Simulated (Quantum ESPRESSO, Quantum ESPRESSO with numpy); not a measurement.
# GaBAs2 (invented, CuAu-ordered zincblende type): deformation potentials from strained cells, part 2 of 2

What does a small strain do to the gap and valleys of GaBAs2 (invented, CuAu-ordered zincblende type)? The cell was relaxed beforehand at this level; its volume lies 5.3 % over that of the starting entry.

Quantum ESPRESSO 7.5; DFT PBE, scalar-relativistic, plane waves, SSSP efficiency pseudopotentials.

So far. Step 2 (Ground state): At this level the gap is 0.42 eV on the k-mesh of the self-consistent run, which can miss the band edges. Step 3 (Curvature at the band edges): The refined gap is 0.425 eV, within a few meV of the value on the ground-state mesh.

**15. Strained cell: along z, -1 % (continued)**

From the highest filled level of the list; bands 1 to 13 are filled. Levels at the listed points:

```
 k1   k2   k3  band 11 (eV)  band 12 (eV)  band 13 (eV)  band 14 (eV)  band 15 (eV)  band 16 (eV)
0.5  0.5    0        -3.651        -3.651        -3.136        0.4805          1.01          1.01
  0  0.5  0.5        -1.824        -1.809       -0.7867        0.6246         1.229         3.365
0.5    0  0.5        -1.824        -1.809       -0.7867        0.6246         1.229         3.365
  0    0    0       -0.5277             0             0        0.6562        0.6664         1.985
  0    0    0       -0.5277             0             0        0.6562        0.6664         1.985
```

**16. Deformation potentials**

Levels of different cells share no zero. Differences between bands need none; single edges are taken against the potential at the nuclei and a deep semicore band.

This step: DFT PBE, scalar-relativistic, plane waves, SSSP efficiency pseudopotentials (Quantum ESPRESSO with numpy post-processing).

Numbers from this step:

```
modulus for uniform scaling (Voigt)     : 87.8 GPa
conduction volume potential             : -1.032 eV, from the deepest semicore band
valence volume potential                : -2.6 eV, from the deepest semicore band
longitudinal constants                  : 179.3, 179.3, 169.1 GPa, along x, y and z of the run's Cartesian frame, ions relaxed
effective acoustic potentials           : 3.24, 4.61 eV, electrons and holes, as the scattering model takes them: the volume part, with a shear part where a uniaxial potential or b and d were obtained; below cubic symmetry the r.m.s. over the strain directions that were run, each counted once
bulk modulus                            : 87.6 GPa
volume deformation potential of the gap : 1.568 eV, dE_gap/dlnV
pressure coefficient of the gap         : -22.5 meV/GPa
```

Central differences at +-0.01; hydro per unit volume strain; mean over a degenerate set; potential at the nuclei: smooth potential under a Gaussian of 0.2 Å, mean over atoms; neither reference gives absolute potentials. Deformation, by row:

```
strain        band  point  kx (Å⁻¹)  ky (Å⁻¹)  kz (Å⁻¹)  dE/d(strain), from the electrostatic potential at the nuclei (eV)  the same from the deepest semicore band (eV)  lowest branch less the mean (eV)  highest branch less the mean (eV)
 hydro  conduction      M    -0.851    -0.851         0                                                              1.304                                        -1.032                                 -                                  -
 hydro  conduction      R         0    -0.851     -0.58                                                             -2.692                                        -5.028                                 -                                  -
 hydro  conduction      Γ         0         0         0                                                             -1.905                                        -4.241                                 -                                  -
 hydro     valence      Γ         0         0         0                                                             -0.265                                          -2.6                                 0                                  0
    xx  conduction      M    -0.851    -0.851         0                                                              3.364                                         0.724                                 -                                  -
    xx  conduction      R         0    -0.851     -0.58                                                             -9.451                                        -12.09                                 -                                  -
    xx  conduction      R    -0.851         0     -0.58                                                              2.517                                        -0.122                                 -                                  -
    xx  conduction      Γ         0         0         0                                                             -3.095                                        -5.734                                 -                                  -
    xx     valence      Γ         0         0         0                                                             -1.742                                        -4.381                            -4.719                              4.719
    zz  conduction      M    -0.851    -0.851         0                                                             -2.807                                        -4.523                                 -                                  -
    zz  conduction      R         0    -0.851     -0.58                                                             -1.116                                        -2.832                                 -                                  -
    zz  conduction      Γ         0         0         0                                                              0.363                                        -1.353                                 -                                  -
    zz     valence      Γ         0         0         0                                                              2.704                                         0.988                                 0                                  0
```

One per cent more volume, by uniform scaling, moves the gap of 0.42 eV by +16 meV.

**17. Results**

```yaml
modulus_for_uniform_scaling_voigt: 87.8 GPa
conduction_volume_potential: -1.032 eV, from the deepest semicore band
valence_volume_potential: -2.6 eV, from the deepest semicore band
longitudinal_constants: 179.3, 179.3, 169.1 GPa, along x, y and z of the run's Cartesian frame, ions relaxed
effective_acoustic_potentials: 3.24, 4.61 eV, electrons and holes, as the scattering model takes them: the volume part, with a shear part where a uniaxial potential or b and d were obtained; below cubic symmetry the r.m.s. over the strain directions that were run, each counted once
bulk_modulus: 87.6 GPa
volume_deformation_potential_of_the_gap: 1.568 eV, dE_gap/dlnV
pressure_coefficient_of_the_gap: -22.5 meV/GPa
```

In words: The gap changes by 1.57 eV per unit of uniform volume strain, and by -22 meV per GPa of hydrostatic pressure. Uniform shrinking of the cell narrows the gap. Pressure strains the axes unevenly, so the pressure coefficient follows from the strain along each axis and is not the volume potential over the bulk modulus. Differences between bands need no reference. Shifts of a single edge depend on the reference, and neither one used here is absolute. The order of the valleys is fragile: by their volume potentials in PBE the R valley drops below the M valley at a volume change of about +4.1 %. Spin–orbit coupling is left out, which can shift and split bands of the heavier elements. The structure was built on a prototype and is not known to exist; its stability against other structures was not tested. Below cubic symmetry pressure strains the axes unequally, so the pressure coefficient is built from the potentials along the axes and differs from −a/B.

Run time: 8.2 s on 4 MPI ranks of Arm Neoverse V1, shared host (Quantum ESPRESSO's pw.x, bands at fixed density, PBE, GaBAs2, 4 atoms, cutoff 60 Ry). The earlier runs whose files it reads are not counted.

[Launcher and loader lines and one remark on files are left out of these logs.]

[Logs are printed without paths, hosts, clocks, repeated set-up lines and the standing remarks that a program may print on its own settings, such as how far it seeks lower states.]

[Hosts, paths, dates, database ids (printed as entryN), source tags and the programs' standing remarks are cut or masked in the printed files.]
